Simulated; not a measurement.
# LiTi2 (built on the sites of a database entry of Zr2Cu): phonon inputs changed

Wanted: the effect of changed and faulty phonon settings on LiTi2 (built on the sites of a database entry of Zr2Cu).

Main program and level: unnamed code; DFT PBEsol, scalar-relativistic, plane waves, PAW.

The structure was built from a prototype and need not be the compound's stable phase.

### Step 1. The starting structure

The structure is tetragonal, space group I4/mmm (No. 139). The conventional cell has a = 2.754 Å, b = 2.754 Å, c = 14.041 Å, α = 90.00°, β = 90.00°, γ = 90.00°. Nearest to Ti lie 8 Ti at 2.72 to 2.75 Å. Nearest to Li lie 4 Li at 2.75 Å. Farther neighbours are not listed.

### Step 2. Modes at Γ

The cell comes from relaxations at this level that are not shown. The zone centre is the only wavevector solved here; it holds the modes that light can see, as far as symmetry allows. No field response is asked, since the mesh shows no gap.

input.yaml reads:

```yaml
crystal:
  lattice:
    - [-1.37698485, 1.37698485, 7.0203421346]
    - [1.37698485, -1.37698485, 7.0203421346]
    - [1.37698485, 1.37698485, -7.0203421346]
  atoms:
    - { symbol: Ti, position: [0.3175905661, 0.3175905661, 0.0] }
    - { symbol: Ti, position: [0.6824094339, 0.6824094339, 0.0] }
    - { symbol: Li, position: [0.0, 0.0, 0.0] }
kpoints:
  mp_grid: { grid: [24, 24, 24] }
hamiltonian:
  xc: pbesol
scf:
  occupations: { method: methfessel_paxton, width: 0.2 }
output:
  eigenvalues: true
phonons:
  method: dfpt
```

On the command line:

```sh
$ dft run input.yaml --threads 8 --pin off --max-ram 14336MiB --backend cpu --events-out ev --progress --plain --runs-dir out
```

Numbers of over 12 decimals in the logs are rounded to 6 here.

Log:

```text
zone centre: on kpoints.mp_grid the ground state, and the responses unless they are solved on pairs of k-points, stand on 1963 of the mesh's 13824 k-points, reduced under 4 symmetry operations, with k and −k counted as one. Each operation leaves every solved displacement unchanged or reverses it
Engine: dft, aarch64-unknown-linux-gnu
Pseudopotentials: kind: paw
Pseudopotential: Ti, paw, valence charge 12, recommended cutoff 420 eV (normal), Ti.paw
Pseudopotential: Li, paw, valence charge 3, recommended cutoff 420 eV (normal), Li.paw
Functional definition: PBEsol
  exchange = pbesol_x
  correlation = pbesol_c
Crystal: 3 atoms, lattice volume = 53.245 Å³
Basis set: ecut = 420 eV, 1043 PW (Γ), exchange–correlation on 100×100×100 points (8 copies of the dense FFT grid, shifted against one another)
Bands: 18, of which v1, the nominal top of the filled ones, is band 14 counted from 1 (13 counted from 0)
Symmetry: 16 space group operations
k-points: 1963 of 13824 (irreducible under 4 space group operations, time reversal used)
Non-local potential: Ti, projectors of the file, l = 0: 3, l = 1: 2, l = 2: 3, l = 3: 1
Non-local potential: Li, projectors of the file, l = 0: 3, l = 1: 2, l = 2: 1
PAW form: soft (Blöchl's): semilocal exchange-correlation on the pseudo side does not see the compensation charge
PAW frozen core: Ti, regenerated for the run's functional, and the local potential with it (the file was generated under x = pbe(κ = 0.804, μ = 0.219515), c = pbe(β = 0.066725))
PAW one-centre angular grid: Ti, 590 points (default); XC on 64 Gauss nodes
PAW one-centre angular grid: Li, 110 points (default); XC on 64 Gauss nodes
Initial density: superposition of atomic densities (neutral atoms: chi_scale 0, normalization atom), corrected by the library's trained network
Initial wavefunctions: pseudopotential atomic-orbital guess
Functional: x = pbesol(κ = 0.804, μ = 0.123457), c = pbesol(β = 0.046)
SCF iter   1: F=—  HF=-5150.392894 eV  |F-HF|=—  |Δ(HF+E_count)|=         —  Δρ=7.06e-3  dr2=6.30e-2  ethr=1.77e-3  ⟨swp⟩=3.3  Hψ=121908  notcnv=0
preconditioner: auto → Kerker (q_TF=auto, 2.436 Å⁻¹)  [metal: Δε(μ)=0.002 eV  Ē_g=2.866 eV  σ=0.200 eV  W_gap=0.01  n_scr=12 (ndim 8)  ℏωp=15.3 eV  f_vac=0.000  D(μ)=2.09/eV (n_scr^D=20)]
SCF iter   2: F=—  HF=-5150.385554 eV  |F-HF|=—  |Δ(HF+E_count)|=   7.34e-3  S|Δr|=    0.00e0  Δρ=4.23e-3  dr2=3.34e-2  ethr=2.33e-4  ⟨swp⟩=1.0  Hψ=51038  notcnv=0
SCF iter   3: F=—  HF=-5150.379270 eV  |F-HF|=—  |Δ(HF+E_count)|=   6.28e-3  S|Δr|=    0.00e0  Δρ=7.23e-4  dr2=1.14e-3  ethr=1.24e-4  ⟨swp⟩=2.0  Hψ=41690  notcnv=0
SCF iter   4: F=—  HF=-5150.379051 eV  |F-HF|=—  |Δ(HF+E_count)|=   2.19e-4  S|Δr|=    0.00e0  Δρ=2.57e-4  dr2=6.26e-5  ethr=4.20e-6  ⟨swp⟩=1.8  Hψ=40370  notcnv=0
SCF iter   5: F=—  HF=-5150.379038 eV  |F-HF|=—  |Δ(HF+E_count)|=   1.33e-5  S|Δr|=    0.00e0  Δρ=7.15e-5  dr2=3.84e-6  ethr=2.32e-7  ⟨swp⟩=2.0  Hψ=43408  notcnv=0
SCF iter   6: F=—  HF=-5150.379041 eV  |F-HF|=—  |Δ(HF+E_count)|=   2.92e-6  S|Δr|=    0.00e0  Δρ=1.96e-5  dr2=2.44e-7  ethr=1.42e-8  ⟨swp⟩=2.8  Hψ=58658  notcnv=0
SCF iter   7: F=—  HF=-5150.379077 eV  |F-HF|=—  |Δ(HF+E_count)|=   3.67e-5  S|Δr|=    0.00e0  Δρ=4.37e-6  dr2=1.37e-8  ethr=9.02e-10  ⟨swp⟩=2.1  Hψ=57699  notcnv=0
SCF iter   8: F=—  HF=-5150.379077 eV  |F-HF|=—  |Δ(HF+E_count)|=   1.26e-9  S|Δr|=    0.00e0  Δρ=1.13e-6  dr2=8.18e-10  ethr=5.08e-11  ⟨swp⟩=2.1  Hψ=42201  notcnv=0
SCF iter   9: F=—  HF=-5150.379077 eV  |F-HF|=—  |Δ(HF+E_count)|=  9.28e-11  S|Δr|=    0.00e0  Δρ=3.53e-7  dr2=6.91e-11  ethr=3.03e-12  ⟨swp⟩=2.7  Hψ=56495  notcnv=0
SCF iter  10: F=-5150.379077 eV  HF=-5150.379077 eV  |F-HF|=9.09e-13  |Δ(HF+E_count)|=  1.64e-11  S|Δr|=    0.00e0  Δρ=9.84e-8  dr2=4.52e-12  ethr=1.00e-12  ⟨swp⟩=4.9  Hψ=130825  notcnv=0
SCF 1 converged in 10 iterations: F = -5150.379077 eV  dr2 = 4.52e-12
  greatest PAW one-centre occupation: 1.000 electrons in one spin orbital (limit 2), on the Li atom at site 2 (counted from 0), in its partial waves of l = 0
DFPT response loops at Γ: preconditioner auto → Kerker (q_TF=auto, 2.436 Å⁻¹) (partly filled bands, converged f_vac=0.000); β = 1.00, the filter's whole step (`scf.mixing.beta` (0.50) is not read by the response loops under this deck's `scf.mixing.preconditioner`; to damp them name `kerker` or `kerker_dos`, under which they read `scf.mixing.beta`, and type it under 1.00, their step now; both keys bind the ground state too); Broyden in place of MSR1
SCF converged after 10 iterations
Stability not checked: this state was not tested for a lower state beside it, because cold or Methfessel-Paxton smearing, or corrected tetrahedra, fill the levels in a way that the test cannot read (fill_not_monotonic; see scf.lower_state_search)
Free energy (F): -5150.379077 eV
Harris-Foulkes:  -5150.379077 eV  (|F-HF|=9.09e-13)
Internal energy: -5150.381850 eV  (E = F + TS)
E sigma→0 (E₀):  -5150.379770 eV
Entropy (-TS):   0.002772 eV (0.924 meV/atom)
Fermi energy:    8.882370 eV
--- Per-component energies (eV) ---
  E_band       = -480.061718
  E_kinetic    = 568.206757
  E_local      = -2936.832855  (includes V_loc(G=0)·N_el)
  E_nonlocal   = -13.130713
  E_hartree    = 1255.989548
  E_xc         = -203.600660
  E_vxc        = -256.232308  (∫ρ·V_xc dr)
  E_paw        = -2065.436584  (= ΣΔE_a)
  E_vpaw       = -354.051947  (= ΣTr[D̂ρ^β])
  E_aug_tail   = 0.000236  (compensation charges beyond the density's cutoff)
  E_ewald      = -1755.856348
  E_core_change = 0.278769  (= ΣΔE_core)
  E_smearing   = 0.002772  (= −TS)
  E_closure    = 0.000000  (closes the sum)
  Σ components = -5150.379077   (vs F -5150.379077, Δ=0.00e0)
--- Band table (eV; the first three rows and the last of 1963) ---
  k-point 0: bands = [... 10 lower, 5.6741, 7.2039, 7.2915, 8.2580, 8.9706, 10.5552, 10.5552, 11.3385]
  k-point 1: bands = [... 10 lower, 5.7455, 7.2379, 7.3347, 8.2759, 9.0068, 10.5110, 10.6006, 11.2269]
  k-point 2: bands = [... 10 lower, 5.9550, 7.3361, 7.4615, 8.3301, 9.1138, 10.3862, 10.7240, 10.9538]
  k-point 1962: bands = [... 10 lower, 5.1007, 6.9641, 7.2893, 8.9747, 9.2392, 10.5450, 10.5450, 11.4237]
--- Phonons (Γ-DFPT): 4 representative perturbations + reference, on 1963 of 13824 k-points (Σ response iterations 13) ---
  k mesh reduced under 4 symmetry operations, with k and −k counted as one. Each operation leaves every solved displacement unchanged or reverses it
  ASR residual: 1.778e-5 → 0.000e0 eV/Å²; symmetrization residual: 5.853e-7 eV/Å²
  ASR residual per site (eV/Å²): 5.82e-6 5.82e-6 1.78e-5
  Γ frequencies (cm⁻¹): 0.00 0.00 0.00 149.65 149.65 200.22 200.22 289.30 317.34
  non-analytic LO–TO correction: not included (Born effective charges unavailable; polar crystals: no LO–TO splitting at Γ)
```

Elapsed: 5.3 min, on 8 threads of Arm Neoverse V2, shared host; peak memory 6.3 GiB.

This step gave:

- volume per atom: 17.75 Å³
- gap on the k-mesh: 0 eV
- sum-rule residual before enforcement: 1.78e-5 eV/Å²
- point group: 4/mmm
- highest optical mode at the zone centre (no LO-TO term): 317.3 cm⁻¹
- lowest optical zone-centre mode: 149.7 cm⁻¹

Patterns of degenerate modes are one choice out of their space. Modes at Γ, with each element's share of the kinetic energy:

```csv
mode,frequency (cm⁻¹),symmetry,Ti %,Li %
1,0.0,acoustic,93,7
2,0.0,acoustic,93,7
3,0.0,acoustic,93,7
4,149.7,Eu,7,93
5,149.7,Eu,7,93
6,200.2,Eg,100,0
7,200.2,Eg,100,0
8,289.3,A1g,100,0
9,317.3,A2u,7,93
```

Displacements in mode 4 (149.7 cm⁻¹), the largest set to 1:
```
Ti1  0.00 -0.07  0.00
Ti2  0.00 -0.07  0.00
Li3  0.00  1.00  0.00
```

Displacements in mode 8 (289.3 cm⁻¹), the largest set to 1:
```
Ti1  0.00  0.00 -1.00
Ti2  0.00  0.00  1.00
Li3  0.00  0.00  0.00
```

Before it was imposed, the acoustic sum rule was missed by 1.8e-5 eV/Å². Small misses are needed for a sound result but don't prove that mesh and cutoff are converged. The lowest optical mode is real, 150 cm⁻¹.

### Step 3. Test: a smaller cell

The change under test: a smaller cell. A smaller cell should stiffen most modes. Against the base run the input also has a 2×2×2 q mesh and a cap on SCF iterations.

input.yaml reads:

```yaml
crystal:
  lattice:
    - [-1.3081356075, 1.3081356075, 6.6693250278]
    - [1.3081356075, -1.3081356075, 6.6693250278]
    - [1.3081356075, 1.3081356075, -6.6693250278]
  atoms:
    - { symbol: Ti, position: [0.3175905661, 0.3175905661, 0.0] }
    - { symbol: Ti, position: [0.6824094339, 0.6824094339, 0.0] }
    - { symbol: Li, position: [0.0, 0.0, 0.0] }
kpoints:
  mp_grid: { grid: [24, 24, 24] }
hamiltonian:
  xc: pbesol
scf:
  occupations: { method: methfessel_paxton, width: 0.2 }
  max_iter: 50
output:
  eigenvalues: true
phonons:
  method: dfpt
  qmesh: [2, 2, 2]
  temperatures: { t_max: 1000, t_step: 50 }
  qpath:
    path:
      - [[0.0, 0.0, 0.0], [0.0, 0.0, 0.5], [0.25, 0.25, 0.25], [0.0, 0.5, 0.0], [0.0, 0.0, 0.0], [0.5, 0.5, -0.5], [0.25961793, 0.74038207, -0.25961793]]
      - [[-0.25961793, 0.25961793, 0.25961793], [0.0, 0.0, 0.0]]
      - [[0.0, 0.0, 0.5], [-0.01923587, 0.01923587, 0.5]]
      - [[0.5, 0.5, -0.01923587], [0.5, 0.5, -0.5]]
    npoints: 10
```

Log:

```text
Engine: dft, aarch64-unknown-linux-gnu
Pseudopotentials: kind: paw
Pseudopotential: Ti, paw, valence charge 12, recommended cutoff 420 eV (normal), Ti.paw
Pseudopotential: Li, paw, valence charge 3, recommended cutoff 420 eV (normal), Li.paw
Functional definition: PBEsol
  exchange = pbesol_x
  correlation = pbesol_c
Crystal: 3 atoms, lattice volume = 45.651 Å³
Basis set: ecut = 420 eV, 899 PW (Γ), exchange–correlation on 96×96×96 points (8 copies of the dense FFT grid, shifted against one another)
Bands: 18, of which v1, the nominal top of the filled ones, is band 14 counted from 1 (13 counted from 0)
Symmetry: 16 space group operations
k-points: 1063 of 13824
Non-local potential: Ti, projectors of the file, l = 0: 3, l = 1: 2, l = 2: 3, l = 3: 1
Non-local potential: Li, projectors of the file, l = 0: 3, l = 1: 2, l = 2: 1
PAW form: soft (Blöchl's): semilocal exchange-correlation on the pseudo side does not see the compensation charge
PAW frozen core: Ti, regenerated for the run's functional, and the local potential with it (the file was generated under x = pbe(κ = 0.804, μ = 0.219515), c = pbe(β = 0.066725))
PAW one-centre angular grid: Ti, 590 points (default); XC on 64 Gauss nodes
PAW one-centre angular grid: Li, 110 points (default); XC on 64 Gauss nodes
Initial density: superposition of atomic densities (neutral atoms: chi_scale 0, normalization atom), corrected by the library's trained network
Initial wavefunctions: pseudopotential atomic-orbital guess
Functional: x = pbesol(κ = 0.804, μ = 0.123457), c = pbesol(β = 0.046)
SCF iter   1: F=—  HF=-5150.090622 eV  |F-HF|=—  |Δ(HF+E_count)|=         —  Δρ=8.28e-3  dr2=1.17e-1  ethr=1.77e-3  ⟨swp⟩=3.5  Hψ=68897  notcnv=0
preconditioner: auto → Kerker (q_TF=auto, 2.500 Å⁻¹)  [metal: Δε(μ)=0.001 eV  Ē_g=3.247 eV  σ=0.200 eV  W_gap=0.00  n_scr=12 (ndim 8)  ℏωp=16.5 eV  f_vac=0.000  D(μ)=2.04/eV (n_scr^D=22)]
SCF iter   2: F=—  HF=-5150.078451 eV  |F-HF|=—  |Δ(HF+E_count)|=   1.22e-2  S|Δr|=    0.00e0  Δρ=5.20e-3  dr2=5.71e-2  ethr=4.34e-4  ⟨swp⟩=1.0  Hψ=27638  notcnv=0
SCF iter   3: F=—  HF=-5150.068531 eV  |F-HF|=—  |Δ(HF+E_count)|=   9.92e-3  S|Δr|=    0.00e0  Δρ=8.08e-4  dr2=6.19e-4  ethr=2.11e-4  ⟨swp⟩=2.0  Hψ=23072  notcnv=0
SCF iter   4: F=—  HF=-5150.068415 eV  |F-HF|=—  |Δ(HF+E_count)|=   1.16e-4  S|Δr|=    0.00e0  Δρ=3.25e-4  dr2=9.30e-5  ethr=2.29e-6  ⟨swp⟩=2.0  Hψ=22809  notcnv=0
SCF iter   5: F=—  HF=-5150.068389 eV  |F-HF|=—  |Δ(HF+E_count)|=   2.66e-5  S|Δr|=    0.00e0  Δρ=8.68e-5  dr2=4.15e-6  ethr=3.44e-7  ⟨swp⟩=2.0  Hψ=23676  notcnv=0
SCF iter   6: F=—  HF=-5150.068390 eV  |F-HF|=—  |Δ(HF+E_count)|=   1.75e-6  S|Δr|=    0.00e0  Δρ=2.57e-5  dr2=3.34e-7  ethr=1.54e-8  ⟨swp⟩=2.5  Hψ=31505  notcnv=0
SCF iter   7: F=—  HF=-5150.068408 eV  |F-HF|=—  |Δ(HF+E_count)|=   1.78e-5  S|Δr|=    0.00e0  Δρ=5.61e-6  dr2=1.99e-8  ethr=1.24e-9  ⟨swp⟩=3.0  Hψ=30247  notcnv=0
SCF iter   8: F=—  HF=-5150.068408 eV  |F-HF|=—  |Δ(HF+E_count)|=   2.96e-9  S|Δr|=    0.00e0  Δρ=1.76e-6  dr2=1.45e-9  ethr=7.39e-11  ⟨swp⟩=2.1  Hψ=24240  notcnv=0
SCF iter   9: F=—  HF=-5150.068408 eV  |F-HF|=—  |Δ(HF+E_count)|=  2.99e-10  S|Δr|=    0.00e0  Δρ=4.08e-7  dr2=8.77e-11  ethr=5.36e-12  ⟨swp⟩=2.9  Hψ=34599  notcnv=0
SCF iter  10: F=-5150.068408 eV  HF=-5150.068408 eV  |F-HF|=9.09e-13  |Δ(HF+E_count)|=  1.73e-11  S|Δr|=    0.00e0  Δρ=1.07e-7  dr2=5.82e-12  ethr=1.00e-12  ⟨swp⟩=5.3  Hψ=72075  notcnv=0
SCF 1 converged in 10 iterations: F = -5150.068408 eV  dr2 = 5.82e-12
[...]
phonons: the bands overlap, so this run is a metal and interpolates without the dipole-dipole term. If the crystal is really an insulator or semiconductor, its LO-TO splitting is missing
NSCF: frozen V_eff on 1063 k-points
NSCF: frozen V_eff on 1963 k-points
DFPT response loops at q = (0, 0, 0) (fractional): preconditioner auto → Kerker (q_TF=auto, 2.500 Å⁻¹) (partly filled bands, converged f_vac=0.000); β = 1.00, the filter's whole step (`scf.mixing.beta` (0.50) is not read by the response loops under this deck's `scf.mixing.preconditioner`; to damp them name `kerker` or `kerker_dos`, under which they read `scf.mixing.beta`, and type it under 1.00, their step now; both keys bind the ground state too); Broyden in place of MSR1
NSCF: frozen V_eff on 7228 k-points
DFPT response loops at q = (0, 0, -0.5) (fractional): mixed as the last ones told, above
NSCF: frozen V_eff on 7228 k-points
DFPT response loops at q = (0, -0.5, 0) (fractional): mixed as the last ones told, above
```

Elapsed: 11 min, on 8 threads; peak memory 7.8 GiB.

The run was cut off at the time limit after its SCF cycle had converged; no result of it is taken.

The program's message: “Warning: RAYON”

The fault put into the input: a cell 5 % too short on each side.

### Step 4. Test: symmetry off

The change under test: symmetry off. The result should not change, only the cost.

input.yaml reads:

```yaml
crystal:
  lattice:
    - [-1.37698485, 1.37698485, 7.0203421346]
    - [1.37698485, -1.37698485, 7.0203421346]
    - [1.37698485, 1.37698485, -7.0203421346]
  atoms:
    - { symbol: Ti, position: [0.3175905661, 0.3175905661, 0.0] }
    - { symbol: Ti, position: [0.6824094339, 0.6824094339, 0.0] }
    - { symbol: Li, position: [0.0, 0.0, 0.0] }
  symmetry: { detect: false }
kpoints:
  mp_grid: { grid: [24, 24, 24] }
hamiltonian:
  xc: pbesol
scf:
  occupations: { method: methfessel_paxton, width: 0.2 }
output:
  eigenvalues: true
phonons:
  method: dfpt
```

Log:

```text
Engine: dft, aarch64-unknown-linux-gnu
Pseudopotentials: kind: paw
Pseudopotential: Ti, paw, valence charge 12, recommended cutoff 420 eV (normal), Ti.paw
Pseudopotential: Li, paw, valence charge 3, recommended cutoff 420 eV (normal), Li.paw
Functional definition: PBEsol
  exchange = pbesol_x
  correlation = pbesol_c
Crystal: 3 atoms, lattice volume = 53.245 Å³
Basis set: ecut = 420 eV, 1043 PW (Γ), exchange–correlation on 100×100×100 points (8 copies of the dense FFT grid, shifted against one another)
Bands: 18, of which v1, the nominal top of the filled ones, is band 14 counted from 1 (13 counted from 0)
Symmetry: 1 space group operations
k-points: 6916 of 13824 (time reversal used)
Non-local potential: Ti, projectors of the file, l = 0: 3, l = 1: 2, l = 2: 3, l = 3: 1
Non-local potential: Li, projectors of the file, l = 0: 3, l = 1: 2, l = 2: 1
PAW form: soft (Blöchl's): semilocal exchange-correlation on the pseudo side does not see the compensation charge
PAW frozen core: Ti, regenerated for the run's functional, and the local potential with it (the file was generated under x = pbe(κ = 0.804, μ = 0.219515), c = pbe(β = 0.066725))
PAW one-centre angular grid: Ti, 590 points (default); XC on 64 Gauss nodes
PAW one-centre angular grid: Li, 110 points (default); XC on 64 Gauss nodes
Initial density: superposition of atomic densities (neutral atoms: chi_scale 0, normalization atom), corrected by the library's trained network
Initial wavefunctions: pseudopotential atomic-orbital guess
Functional: x = pbesol(κ = 0.804, μ = 0.123457), c = pbesol(β = 0.046)
SCF iter   1: F=—  HF=-5150.392884 eV  |F-HF|=—  |Δ(HF+E_count)|=         —  Δρ=7.06e-3  dr2=6.30e-2  ethr=1.77e-3  ⟨swp⟩=3.3  Hψ=428961  notcnv=0
preconditioner: auto → Kerker (q_TF=auto, 2.436 Å⁻¹)  [metal: Δε(μ)=0.002 eV  Ē_g=2.866 eV  σ=0.200 eV  W_gap=0.01  n_scr=12 (ndim 8)  ℏωp=15.3 eV  f_vac=0.000  D(μ)=2.09/eV (n_scr^D=20)]
SCF iter   2: F=—  HF=-5150.385554 eV  |F-HF|=—  |Δ(HF+E_count)|=   7.33e-3  S|Δr|=    0.00e0  Δρ=4.23e-3  dr2=3.34e-2  ethr=2.33e-4  ⟨swp⟩=1.0  Hψ=179816  notcnv=0
SCF iter   3: F=—  HF=-5150.379268 eV  |F-HF|=—  |Δ(HF+E_count)|=   6.29e-3  S|Δr|=    0.00e0  Δρ=7.23e-4  dr2=1.13e-3  ethr=1.24e-4  ⟨swp⟩=2.0  Hψ=147246  notcnv=0
SCF iter   4: F=—  HF=-5150.379051 eV  |F-HF|=—  |Δ(HF+E_count)|=   2.18e-4  S|Δr|=    0.00e0  Δρ=2.57e-4  dr2=6.24e-5  ethr=4.20e-6  ⟨swp⟩=1.8  Hψ=141989  notcnv=0
SCF iter   5: F=—  HF=-5150.379039 eV  |F-HF|=—  |Δ(HF+E_count)|=   1.12e-5  S|Δr|=    0.00e0  Δρ=7.13e-5  dr2=3.82e-6  ethr=2.31e-7  ⟨swp⟩=2.0  Hψ=152954  notcnv=0
SCF iter   6: F=—  HF=-5150.379039 eV  |F-HF|=—  |Δ(HF+E_count)|=   2.78e-7  S|Δr|=    0.00e0  Δρ=1.96e-5  dr2=2.43e-7  ethr=1.41e-8  ⟨swp⟩=2.9  Hψ=206766  notcnv=0
SCF iter   7: F=—  HF=-5150.379077 eV  |F-HF|=—  |Δ(HF+E_count)|=   3.82e-5  S|Δr|=    0.00e0  Δρ=4.37e-6  dr2=1.37e-8  ethr=9.00e-10  ⟨swp⟩=2.1  Hψ=203358  notcnv=0
SCF iter   8: F=—  HF=-5150.379077 eV  |F-HF|=—  |Δ(HF+E_count)|=   1.27e-9  S|Δr|=    0.00e0  Δρ=1.13e-6  dr2=8.15e-10  ethr=5.07e-11  ⟨swp⟩=2.1  Hψ=150248  notcnv=0
SCF iter   9: F=—  HF=-5150.379077 eV  |F-HF|=—  |Δ(HF+E_count)|=  9.46e-11  S|Δr|=    0.00e0  Δρ=3.51e-7  dr2=6.84e-11  ethr=3.02e-12  ⟨swp⟩=2.9  Hψ=203448  notcnv=0
SCF iter  10: F=-5150.379077 eV  HF=-5150.379077 eV  |F-HF|=1.82e-12  |Δ(HF+E_count)|=  1.18e-11  S|Δr|=    0.00e0  Δρ=9.82e-8  dr2=4.49e-12  ethr=1.00e-12  ⟨swp⟩=4.9  Hψ=461284  notcnv=0
SCF 1 converged in 10 iterations: F = -5150.379077 eV  dr2 = 4.49e-12
[...]
DFPT response loops at Γ: preconditioner auto → Kerker (q_TF=auto, 2.436 Å⁻¹) (partly filled bands, converged f_vac=0.000); β = 1.00, the filter's whole step (`scf.mixing.beta` (0.50) is not read by the response loops under this deck's `scf.mixing.preconditioner`; to damp them name `kerker` or `kerker_dos`, under which they read `scf.mixing.beta`, and type it under 1.00, their step now; both keys bind the ground state too); Broyden in place of MSR1
the response loops of the zone centre start from zero, take more passes and end by a threshold: the memory limit or budget leaves too little room for the subspace of the ground state's own states beside the solves, or none could be made (phonons.method)
```

Elapsed: 10 min, on 8 threads; peak memory 7 GiB.

The run was cut off at the time limit after its SCF cycle had converged; no result of it is taken.

The program's message: “Warning: RAYON”

### Step 5. Outcome

| Property | Result |
| --- | --- |
| highest optical mode at the zone centre (no LO-TO term), base | 317 cm⁻¹ |
| lowest optical zone-centre mode, base | 150 cm⁻¹ |

With a smaller cell the run was stopped at its time limit after 638 s, which says nothing on the setting. With symmetry off the run was stopped at its time limit after 606 s, which says nothing on the setting. With no gap, or one that is small against the smearing, the frequencies hang on the k mesh and the smearing, most of all near Kohn anomalies. The phonon runs are without spin polarisation, although the cell has an odd electron count. The starting cell was built on a prototype and not taken from a measurement, so the phase need not exist. These are harmonic frequencies at zero temperature: anharmonic shifts, linewidths and thermal expansion are left out.

[Logs are printed without paths, hosts, clocks, repeated set-up lines and the standing remarks that a program may print on its own settings, such as how far it seeks lower states.]

[Hosts, paths, dates, database ids (printed as entryN), source tags and the programs' standing remarks are cut or masked in the printed files.]
